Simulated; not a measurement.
# I(V) of Nb(100) / 2 layers NaF / Nb(100)

How does Nb(100) / 2 layers NaF / Nb(100) conduct as the bias rises, and where does the voltage fall?

Main program and level: unnamed code; plane-wave DFT, PBE+D3(BJ), PAW files; relaxation of a short slab with its lowest layers held; PAW set soft_1, in the first sound run; inputs show where later runs differ.

**1. Set-up**

The cell holds 12 atoms: 8 Nb, 2 F and 2 Na. Its edges and angles: a = 3.306 Å, b = 3.306 Å, c = 33.015 Å, α = 90.0°, β = 90.0°, γ = 90.0°. It derives from NaF and Nb. Vacuum lies along c.

**2. Relaxation of a short slab**

The distances at the junction aren't known in advance. A short slab of four layers a side finds them cheaply; its lowest layers are held. D3(BJ) dispersion is added in case the barrier binds weakly; it also acts between the metal's atoms, where it tends to overbind.

input.yaml

```yaml
crystal:
  lattice:
    - [3.3063, 0.0, 0.0]
    - [0.0, 3.3063, 0.0]
    - [0.0, 0.0, 33.0151798153]
  atoms:
    - { symbol: Nb, position: [0.5, 0.5, 0.1817345849] }
    - { symbol: Nb, position: [0.0, 0.0, 0.2318070064] }
    - { symbol: Nb, position: [0.5, 0.5, 0.281879428] }
    - { symbol: Nb, position: [0.0, 0.0, 0.3319518495] }
    - { symbol: F, position: [0.0, 0.0, 0.4197902322] }
    - { symbol: Na, position: [0.5, 0.5, 0.4197902322] }
    - { symbol: F, position: [0.5, 0.5, 0.4893424754] }
    - { symbol: Na, position: [0.0, 0.0, 0.4893424754] }
    - { symbol: Nb, position: [0.5, 0.5, 0.5771808581] }
    - { symbol: Nb, position: [0.0, 0.0, 0.6272532796] }
    - { symbol: Nb, position: [0.5, 0.5, 0.6773257011] }
    - { symbol: Nb, position: [0.0, 0.0, 0.7273981226] }
kpoints:
  mp_grid: { grid: [8, 8, 1] }
hamiltonian:
  xc: pbe
  dispersion: d3bj
  pseudopotentials: { kind: paw, paw: { folder: soft_1 } }
scf:
  occupations: { method: fermi_dirac, width: 0.1 }
relax:
  f_tol: 0.03
  max_steps: 80
  constraints: [{ sites: [0, 1] }]
output:
  write_potential: true
  write_density: true
  volumetric_format: npy
```

Launch:

```bash
> dft run input.yaml --threads 4 --pin off --max-ram 15360MiB --backend cpu --events-out ev --progress --plain --runs-dir out
```

Numbers of over 12 decimals in the logs are rounded to 6 here.

Log:

```text
Warning: crystal.symmetry: narrowed to the stabiliser of the relax constraints — unitary ops 16 → 8; lowered at sites 0, 1, 10, 11 (the operations that carried what is held of a site onto what its image site leaves free; the constrained walk keeps no symmetry that its constraints do not admit)
Engine: dft, aarch64-unknown-linux-gnu
Pseudopotentials: kind: paw
Pseudopotential: Nb, paw, valence charge 13, recommended cutoff 420 eV (normal), soft_1/Nb.paw
Pseudopotential: F, paw, valence charge 7, recommended cutoff 420 eV (normal), soft_1/F.paw
Pseudopotential: Na, paw, valence charge 9, recommended cutoff 420 eV (normal), soft_1/Na.paw
Functional definition: PBE
  parameter kappa = 0.804
  parameter beta = 0.066725
  exchange = pbe_x(kappa = kappa, mu = beta*pi^2/3)
  correlation = pbe_c(beta = beta)
Crystal: 12 atoms, lattice volume = 360.909 Å³
Basis set: ecut = 420 eV, 7143 PW (Γ), exchange–correlation on 48×48×450 points (8 copies of the dense FFT grid, shifted against one another)
Bands: 82, of which v1, the nominal top of the filled ones, is band 68 counted from 1 (67 counted from 0)
Symmetry: 8 space group operations
k-points: 15 of 64
Non-local potential: Nb, projectors of the file, l = 0: 3, l = 1: 2, l = 2: 2, l = 3: 1
Non-local potential: F, projectors of the file, l = 0: 2, l = 1: 2, l = 2: 1
Non-local potential: Na, projectors of the file, l = 0: 3, l = 1: 2, l = 2: 1
PAW form: soft (Blöchl's): semilocal exchange-correlation on the pseudo side does not see the compensation charge
PAW one-centre angular grid: Nb, 590 points (default); XC on 64 Gauss nodes
PAW one-centre angular grid: F, 110 points (default); XC on 64 Gauss nodes
PAW one-centre angular grid: Na, 110 points (default); XC on 64 Gauss nodes
Initial density: superposition of atomic densities (neutral atoms: chi_scale 0, normalization atom)
Initial wavefunctions: pseudopotential atomic-orbital guess
Functional: x = pbe(κ = 0.804, μ = 0.219515), c = pbe(β = 0.066725)
SCF iter   1: F=—  HF=-41022.967481 eV  |F-HF|=—  |Δ(HF+E_count)|=         —  Δρ=7.80e-2  dr2=9.16e1  ethr=3.10e-3  ⟨swp⟩=7.7  Hψ=5014  notcnv=0
preconditioner: auto → LDOS  [metal: Δε(μ)=0.044 eV  Ē_g=5.251 eV  σ=0.100 eV  W_gap=0.11  n_scr=76 (ndim 8)  ℏωp=14.1 eV  f_vac=0.342  D(μ)=9.80/eV (n_scr^D=74)  β→1.0]
SCF iter   2: F=—  HF=-41018.867347 eV  |F-HF|=—  |Δ(HF+E_count)|=    4.10e0  Δρ=8.91e-2  dr2=2.22e2  ethr=3.10e-3  ⟨swp⟩=6.7  Hψ=4275  notcnv=0  defer=3  recentre
SCF iter   3: F=—  HF=-41012.684089 eV  |F-HF|=—  |Δ(HF+E_count)|=    6.18e0  Δρ=2.91e-2  dr2=1.81e1  ethr=3.10e-3  ⟨swp⟩=4.8  Hψ=3441  notcnv=0
SCF iter   4: F=—  HF=-41011.510986 eV  |F-HF|=—  |Δ(HF+E_count)|=    1.17e0  Δρ=9.71e-3  dr2=7.69e-1  ethr=3.10e-3  ⟨swp⟩=4.3  Hψ=2282  notcnv=0  defer=3
SCF iter   5: F=—  HF=-41011.442010 eV  |F-HF|=—  |Δ(HF+E_count)|=   6.90e-2  Δρ=3.23e-3  dr2=2.03e-1  ethr=5.66e-4  ⟨swp⟩=2.6  Hψ=2139  notcnv=0  defer=3
SCF iter   6: F=—  HF=-41011.435911 eV  |F-HF|=—  |Δ(HF+E_count)|=   6.10e-3  Δρ=7.45e-4  dr2=1.05e-2  ethr=1.49e-4  ⟨swp⟩=2.0  Hψ=1320  notcnv=0  defer=2
SCF iter   7: F=—  HF=-41011.435712 eV  |F-HF|=—  |Δ(HF+E_count)|=   1.98e-4  Δρ=3.21e-4  dr2=2.18e-3  ethr=7.73e-6  ⟨swp⟩=2.1  Hψ=1623  notcnv=0  defer=2
SCF iter   8: F=—  HF=-41011.435740 eV  |F-HF|=—  |Δ(HF+E_count)|=   2.74e-5  Δρ=1.27e-4  dr2=3.06e-4  ethr=1.60e-6  ⟨swp⟩=1.3  Hψ=1257  notcnv=0  defer=2
SCF iter   9: F=—  HF=-41011.435740 eV  |F-HF|=—  |Δ(HF+E_count)|=   2.48e-7  Δρ=3.73e-5  dr2=3.46e-5  ethr=2.25e-7  ⟨swp⟩=2.0  Hψ=1511  notcnv=0  defer=2
SCF iter  10: F=-41011.435736 eV  HF=-41011.435742 eV  |F-HF|=5.67e-6  |Δ(HF+E_count)|=   1.70e-6  Δρ=1.77e-5  dr2=6.32e-6  ethr=1.65e-8  ⟨swp⟩=12.3  Hψ=10774  notcnv=0
SCF 1 converged in 10 iterations: F = -41011.435736 eV  dr2 = 6.32e-6
  greatest PAW one-centre occupation: 0.999 electrons in one spin orbital (limit 2), on the Na atom at site 5 (counted from 0), in its partial waves of l = 0
relax step   1: F+E_penalty+E_count = -41011.43573603 eV  Δ(F+E_penalty+E_count) = +0.000e0 eV  max|allowed force component| = 8.832e-1 eV/Å  Δτ_max = 0.0000 Å  (10 SCF iters, dr2 threshold 2.25e-5 eV, accepted)
Initial density: handed on by an earlier stage of this run
Initial wavefunctions: those handed on with the density
iter 1 solved again at ethr=2.61e-3 eV; its pass at ethr=3.10e-3 eV (dr2=3.55e0 eV) is discarded
SCF iter   1: F=—  HF=-41011.714928 eV  |F-HF|=—  |Δ(HF+E_count)|=         —  Δρ=1.12e-2  dr2=3.55e0  ethr=2.61e-3  ⟨swp⟩=1.3  Hψ=4189  notcnv=0  defer=2
preconditioner: auto → LDOS  [metal: Δε(μ)=0.004 eV  Ē_g=3.991 eV  σ=0.100 eV  W_gap=0.01  n_scr=76 (ndim 8)  ℏωp=14.1 eV  f_vac=0.352  D(μ)=13.99/eV (n_scr^D=102)  β→1.0]
SCF iter   2: F=—  HF=-41011.618931 eV  |F-HF|=—  |Δ(HF+E_count)|=   9.60e-2  Δρ=4.29e-3  dr2=1.17e-1  ethr=2.61e-3  ⟨swp⟩=2.3  Hψ=1516  notcnv=0  defer=2
SCF iter   3: F=—  HF=-41011.609372 eV  |F-HF|=—  |Δ(HF+E_count)|=   9.56e-3  Δρ=1.76e-3  dr2=3.53e-2  ethr=8.60e-5  ⟨swp⟩=2.2  Hψ=2438  notcnv=0  defer=2
SCF iter   4: F=—  HF=-41011.606827 eV  |F-HF|=—  |Δ(HF+E_count)|=   2.55e-3  Δρ=6.59e-4  dr2=4.64e-3  ethr=2.60e-5  ⟨swp⟩=2.0  Hψ=1509  notcnv=0  defer=2
SCF iter   5: F=—  HF=-41011.606582 eV  |F-HF|=—  |Δ(HF+E_count)|=   2.45e-4  Δρ=1.85e-4  dr2=3.81e-4  ethr=3.41e-6  ⟨swp⟩=2.1  Hψ=1578  notcnv=0  defer=2
SCF iter   6: F=-41011.606561 eV  HF=-41011.606578 eV  |F-HF|=1.66e-5  |Δ(HF+E_count)|=   4.34e-6  Δρ=5.64e-5  dr2=2.96e-5  ethr=3.58e-8  ⟨swp⟩=11.4  Hψ=11885  notcnv=0
SCF 2 converged in 6 iterations: F = -41011.606561 eV  dr2 = 2.96e-5
relax step   2: F+E_penalty+E_count = -41011.60656091 eV  Δ(F+E_penalty+E_count) = -1.708e-1 eV  max|allowed force component| = 2.261e-1 eV/Å  Δτ_max = 0.1975 Å  (6 SCF iters, dr2 threshold 4.88e-5 eV, accepted)
SCF iter   1: F=—  HF=-41012.064789 eV  |F-HF|=—  |Δ(HF+E_count)|=         —  Δρ=1.99e-2  dr2=1.68e1  ethr=3.10e-3  ⟨swp⟩=5.4  Hψ=3149  notcnv=0
preconditioner: auto → LDOS  [metal: Δε(μ)=0.012 eV  Ē_g=4.016 eV  σ=0.100 eV  W_gap=0.03  n_scr=76 (ndim 8)  ℏωp=14.1 eV  f_vac=0.359  D(μ)=13.96/eV (n_scr^D=102)  β→1.0]
SCF iter   2: F=—  HF=-41011.763534 eV  |F-HF|=—  |Δ(HF+E_count)|=   3.01e-1  Δρ=6.55e-3  dr2=1.92e0  ethr=3.10e-3  ⟨swp⟩=2.0  Hψ=1517  notcnv=0
SCF iter   3: F=—  HF=-41011.742681 eV  |F-HF|=—  |Δ(HF+E_count)|=   2.09e-2  Δρ=3.16e-3  dr2=4.52e-2  ethr=1.41e-3  ⟨swp⟩=2.1  Hψ=1363  notcnv=0  defer=1
SCF iter   4: F=—  HF=-41011.733857 eV  |F-HF|=—  |Δ(HF+E_count)|=   8.82e-3  Δρ=1.40e-3  dr2=1.46e-2  ethr=3.33e-5  ⟨swp⟩=2.1  Hψ=2371  notcnv=0  defer=1
[...]
SCF iter   8: F=-41011.731249 eV  HF=-41011.731250 eV  |F-HF|=5.04e-7  |Δ(HF+E_count)|=   1.37e-6  Δρ=1.58e-5  dr2=1.61e-6  ethr=2.35e-9  ⟨swp⟩=12.1  Hψ=12025  notcnv=0
SCF 3 converged in 8 iterations: F = -41011.731249 eV  dr2 = 1.61e-6
relax step   3: F+E_penalty+E_count = -41011.73124926 eV  Δ(F+E_penalty+E_count) = -1.247e-1 eV  max|allowed force component| = 2.535e-1 eV/Å  Δτ_max = 0.1948 Å  (8 SCF iters, dr2 threshold 3.20e-6 eV, accepted)
[... from here on, the SCF cycles and remarks between the steps are left out ...]
relax step   4: F+E_penalty+E_count = -41011.86014856 eV  Δ(F+E_penalty+E_count) = -1.289e-1 eV  max|allowed force component| = 2.355e-1 eV/Å  Δτ_max = 0.1949 Å  (8 SCF iters, dr2 threshold 4.21e-6 eV, accepted)
relax step   5: F+E_penalty+E_count = -41011.94982542 eV  Δ(F+E_penalty+E_count) = -8.968e-2 eV  max|allowed force component| = 2.380e-1 eV/Å  Δτ_max = 0.1949 Å  (7 SCF iters, dr2 threshold 4.79e-5 eV, accepted)
relax step   6: F+E_penalty+E_count = -41012.00864250 eV  Δ(F+E_penalty+E_count) = -5.882e-2 eV  max|allowed force component| = 2.280e-1 eV/Å  Δτ_max = 0.1929 Å  (6 SCF iters, dr2 threshold 4.89e-5 eV, accepted)
relax step   7: F+E_penalty+E_count = -41012.05618601 eV  Δ(F+E_penalty+E_count) = -4.754e-2 eV  max|allowed force component| = 1.161e-1 eV/Å  Δτ_max = 0.2000 Å  (7 SCF iters, dr2 threshold 4.77e-5 eV, accepted)
relax step   8: F+E_penalty+E_count = -41012.10736112 eV  Δ(F+E_penalty+E_count) = -5.118e-2 eV  max|allowed force component| = 1.478e-1 eV/Å  Δτ_max = 0.1909 Å  (8 SCF iters, dr2 threshold 3.49e-6 eV, accepted)
relax step   9: F+E_penalty+E_count = -41012.15057291 eV  Δ(F+E_penalty+E_count) = -4.321e-2 eV  max|allowed force component| = 1.087e-1 eV/Å  Δτ_max = 0.1919 Å  (8 SCF iters, dr2 threshold 5.66e-6 eV, accepted)
relax step  10: F+E_penalty+E_count = -41012.18179198 eV  Δ(F+E_penalty+E_count) = -3.122e-2 eV  max|allowed force component| = 1.135e-1 eV/Å  Δτ_max = 0.1949 Å  (8 SCF iters, dr2 threshold 6.39e-6 eV, accepted)
relax step  11: F+E_penalty+E_count = -41012.18364062 eV  Δ(F+E_penalty+E_count) = -1.849e-3 eV  max|allowed force component| = 2.211e-1 eV/Å  Δτ_max = 0.1925 Å  (8 SCF iters, dr2 threshold 6.97e-6 eV, accepted)
relax step  12: F+E_penalty+E_count = -41012.19192973 eV  Δ(F+E_penalty+E_count) = -8.289e-3 eV  max|allowed force component| = 5.471e-2 eV/Å  Δτ_max = 0.0506 Å  (5 SCF iters, dr2 threshold 4.89e-5 eV, accepted)
SCF iter   1: F=—  HF=-41012.197253 eV  |F-HF|=—  |Δ(HF+E_count)|=         —  Δρ=2.26e-3  dr2=1.71e-1  ethr=3.43e-4  ⟨swp⟩=2.8  Hψ=2158  notcnv=0  defer=1
preconditioner: auto → LDOS  [metal: Δε(μ)=0.005 eV  Ē_g=4.467 eV  σ=0.100 eV  W_gap=0.01  n_scr=76 (ndim 8)  ℏωp=14.1 eV  f_vac=0.398  D(μ)=13.86/eV (n_scr^D=102)  β→1.0]
SCF iter   2: F=—  HF=-41012.193961 eV  |F-HF|=—  |Δ(HF+E_count)|=   3.29e-3  Δρ=7.98e-4  dr2=2.58e-2  ethr=1.26e-4  ⟨swp⟩=1.0  Hψ=1425  notcnv=0  defer=1
SCF iter   3: F=—  HF=-41012.193736 eV  |F-HF|=—  |Δ(HF+E_count)|=   2.25e-4  Δρ=4.95e-4  dr2=1.18e-3  ethr=1.90e-5  ⟨swp⟩=2.0  Hψ=1453  notcnv=0  defer=1
SCF iter   4: F=—  HF=-41012.193454 eV  |F-HF|=—  |Δ(HF+E_count)|=   2.82e-4  Δρ=1.28e-4  dr2=8.08e-5  ethr=8.70e-7  ⟨swp⟩=2.1  Hψ=2123  notcnv=0  defer=1
SCF iter   5: F=—  HF=-41012.193022 eV  |F-HF|=—  |Δ(HF+E_count)|=   4.32e-4  Δρ=3.15e-5  dr2=8.41e-6  ethr=5.94e-8  ⟨swp⟩=2.3  Hψ=1833  notcnv=0  defer=1
SCF iter   6: F=—  HF=-41012.193023 eV  |F-HF|=—  |Δ(HF+E_count)|=   5.75e-7  Δρ=9.62e-6  dr2=8.74e-7  ethr=6.18e-9  ⟨swp⟩=2.2  Hψ=1710  notcnv=0  defer=1
SCF iter   7: F=—  HF=-41012.193023 eV  |F-HF|=—  |Δ(HF+E_count)|=   3.31e-8  Δρ=4.21e-6  dr2=1.46e-7  ethr=7.35e-11  ⟨swp⟩=11.5  Hψ=9764  notcnv=0
SCF iter   8: F=-41012.193023 eV  HF=-41012.193023 eV  |F-HF|=1.63e-9  |Δ(HF+E_count)|=   2.50e-9  Δρ=1.26e-6  dr2=1.30e-8  ethr=7.35e-11  ⟨swp⟩=10.2  Hψ=8516  notcnv=0
SCF 13 converged in 8 iterations: F = -41012.193023 eV  dr2 = 1.30e-8
relax step  13: F+E_penalty+E_count = -41012.19302285 eV  Δ(F+E_penalty+E_count) = -1.093e-3 eV  max|allowed force component| = 2.867e-2 eV/Å  Δτ_max = 0.0294 Å  (8 SCF iters, accepted)
NSCF: frozen V_eff on 15 k-points
the band table was solved once a step of the walk had ended and its energy, with any forces and stress, was formed, with the checks that follow a solve (5436 applications of the Hamiltonian). They found nothing against the state; the energy, forces and stress were not computed again (output.eigenvalues in the input reference)
WARN: The output density's exchange-correlation potential varies sharply where the density is thin. Do not read a vacuum level from v_tot or v_xc, or from such a field of the output density. On a cell that repeats whose density bears no net charge and no dipole along the vacuum's axis use v_es (v_loc + v_h of the components); under efield.dipole_correction with no amplitude use v_es + v_field, which holds any externa [...]
SCF converged after 8 iterations
Free energy (F): -41012.193023 eV
Harris-Foulkes:  -41012.193023 eV  (|F-HF|=1.63e-9)
Internal energy: -41011.740180 eV  (E = F + TS)
E sigma→0 (E₀):  -41011.966602 eV
Entropy (-TS):   -0.452843 eV (-37.737 meV/atom)
Fermi energy:    6.621906 eV
--- Per-component energies (eV) ---
  E_band       = -2216.373336
  E_kinetic    = 3605.309765
  E_local      = -172435.864780  (includes V_loc(G=0)·N_el)
  E_nonlocal   = 1496.159637
  E_hartree    = 84149.093965
  E_xc         = -1550.851522
  E_vxc        = -1893.620027  (∫ρ·V_xc dr)
  E_paw        = -25655.295595  (= ΣΔE_a)
  E_vpaw       = -1286.520877  (= ΣTr[D̂ρ^β])
  E_aug_tail   = 0.001975  (compensation charges beyond the density's cutoff)
  E_ewald      = 69384.908625
  E_disp       = -5.202251  (pairwise vdW)
  E_smearing   = -0.452843  (= −TS)
  E_closure    = 0.000000  (closes the sum)
  Σ components = -41012.193023   (vs F -41012.193023, Δ=0.00e0)
--- Forces (eV/Å), atoms counted from 1 ---
  atom   1  Nb     0.00000000     0.00000000     0.81500692
  atom   2  Nb     0.00000000     0.00000000    -0.84081808
  atom   3  Nb     0.00000000     0.00000000     0.00094189
  atom   4  Nb     0.00000000     0.00000000     0.02867329
  atom   5  F      0.00000000     0.00000000    -0.02137189
  atom   6  Na    -0.00000000     0.00000000     0.02584040
  atom   7  F      0.00000000     0.00000000     0.02581605
  atom   8  Na     0.00000000     0.00000000    -0.02532440
  atom   9  Nb     0.00000000     0.00000000    -0.02506148
  atom  10  Nb     0.00000000     0.00000000     0.00196327
  atom  11  Nb    -0.00000000     0.00000000     0.01045376
  atom  12  Nb     0.00000000     0.00000000     0.00349337
  max |Σ_I F_I| component: 3.87e-4 eV/Å
--- Band table (eV; the first three rows and the last of 15) ---
  k-point 0: bands = [... 64 lower, 6.7454, 6.7613, 6.7613, 6.7963, 6.8743, 6.8743, 6.9862, 6.9862, ... 10 higher]
  k-point 1: bands = [... 64 lower, 6.3009, 6.4886, 6.5226, 6.6498, 6.9712, 7.0561, 7.1159, 7.1387, ... 10 higher]
  k-point 2: bands = [... 64 lower, 5.8960, 5.9379, 6.4010, 6.4842, 6.7428, 6.8867, 6.9444, 7.0990, ... 10 higher]
  k-point 14: bands = [... 64 lower, 6.0954, 6.0954, 6.1404, 6.1404, 8.3125, 8.3125, 8.3529, 8.3529, ... 10 higher]
--- Relaxed structure (13 steps of the walk, 13 accepted, 0 SCFs on fresh bases) ---
  F+E_penalty+E_count = -41012.19302285 eV   max|allowed force component| = 2.867e-2 eV/Å
  atoms:
    - { symbol: Nb, position: [0.500000, 0.500000, 0.181735] }
    - { symbol: Nb, position: [0.0, 0.0, 0.231807] }
    - { symbol: Nb, position: [0.500000, 0.500000, 0.281041] }
    - { symbol: Nb, position: [0, 0.0, 0.325595] }
    - { symbol: F, position: [0, 0.0, 0.397540] }
    - { symbol: Na, position: [0.500000, 0.500000, 0.395621] }
    - { symbol: F, position: [0.500000, 0.500000, 0.465782] }
    - { symbol: Na, position: [0, 0.0, 0.467405] }
    - { symbol: Nb, position: [0.500000, 0.500000, 0.537206] }
    - { symbol: Nb, position: [0, 0.0, 0.581101] }
    - { symbol: Nb, position: [0.500000, 0.500000, 0.631816] }
    - { symbol: Nb, position: [0, 0.0, 0.675992] }
```

Elapsed: 2.8 min, on 4 threads of Arm Neoverse V1, shared host; peak memory 1.1 GiB; 11 min of CPU time.

Relaxation path:

| step | energy less that of the first step (eV) | largest force component (eV/Å) |
| --- | --- | --- |
| 1 | 0.0000 | 0.8832 |
| 2 | -0.1708 | 0.2261 |
| 3 | -0.2955 | 0.2535 |
| 4 | -0.4244 | 0.2355 |
| 5 | -0.5141 | 0.2380 |
| 6 | -0.5729 | 0.2280 |
| 7 | -0.6205 | 0.1161 |
| 8 | -0.6716 | 0.1478 |
| 9 | -0.7148 | 0.1087 |
| 10 | -0.7461 | 0.1135 |
| 11 | -0.7479 | 0.2211 |
| 12 | -0.7562 | 0.0547 |
| 13 | -0.7573 | 0.0287 |

The atoms that moved most (Å):

| atom | dx | dy | dz | length |
| --- | --- | --- | --- | --- |
| Nb12 | 0.000 | 0.000 | -1.697 | 1.697 |
| Nb10 | 0.000 | 0.000 | -1.524 | 1.524 |
| Nb11 | 0.000 | 0.000 | -1.503 | 1.503 |
| Nb9 | 0.000 | 0.000 | -1.320 | 1.320 |
| Na6 | 0.000 | 0.000 | -0.798 | 0.798 |
| F7 | 0.000 | 0.000 | -0.778 | 0.778 |
| F5 | 0.000 | 0.000 | -0.735 | 0.735 |
| Na8 | 0.000 | 0.000 | -0.724 | 0.724 |

Numbers from this step:

| Quantity | Value |
| --- | --- |
| free energy | -41012.1930 eV |
| energy at zero smearing | -41011.9666 eV |
| Fermi energy | 6.622 eV |

One spacing between layers goes from 2.90 Å at the start to 2.30 Å. The largest force component on a free atom ends at 0.029 eV/Å, under the tolerance of 0.03, after 13 steps.

(Continued in part 2 of 2.)

[Logs are printed without paths, hosts, clocks, repeated set-up lines and the standing remarks that a program may print on its own settings, such as how far it seeks lower states.]

[Hosts, paths, dates, database ids (printed as entryN), source tags and the programs' standing remarks are cut or masked in the printed files.]
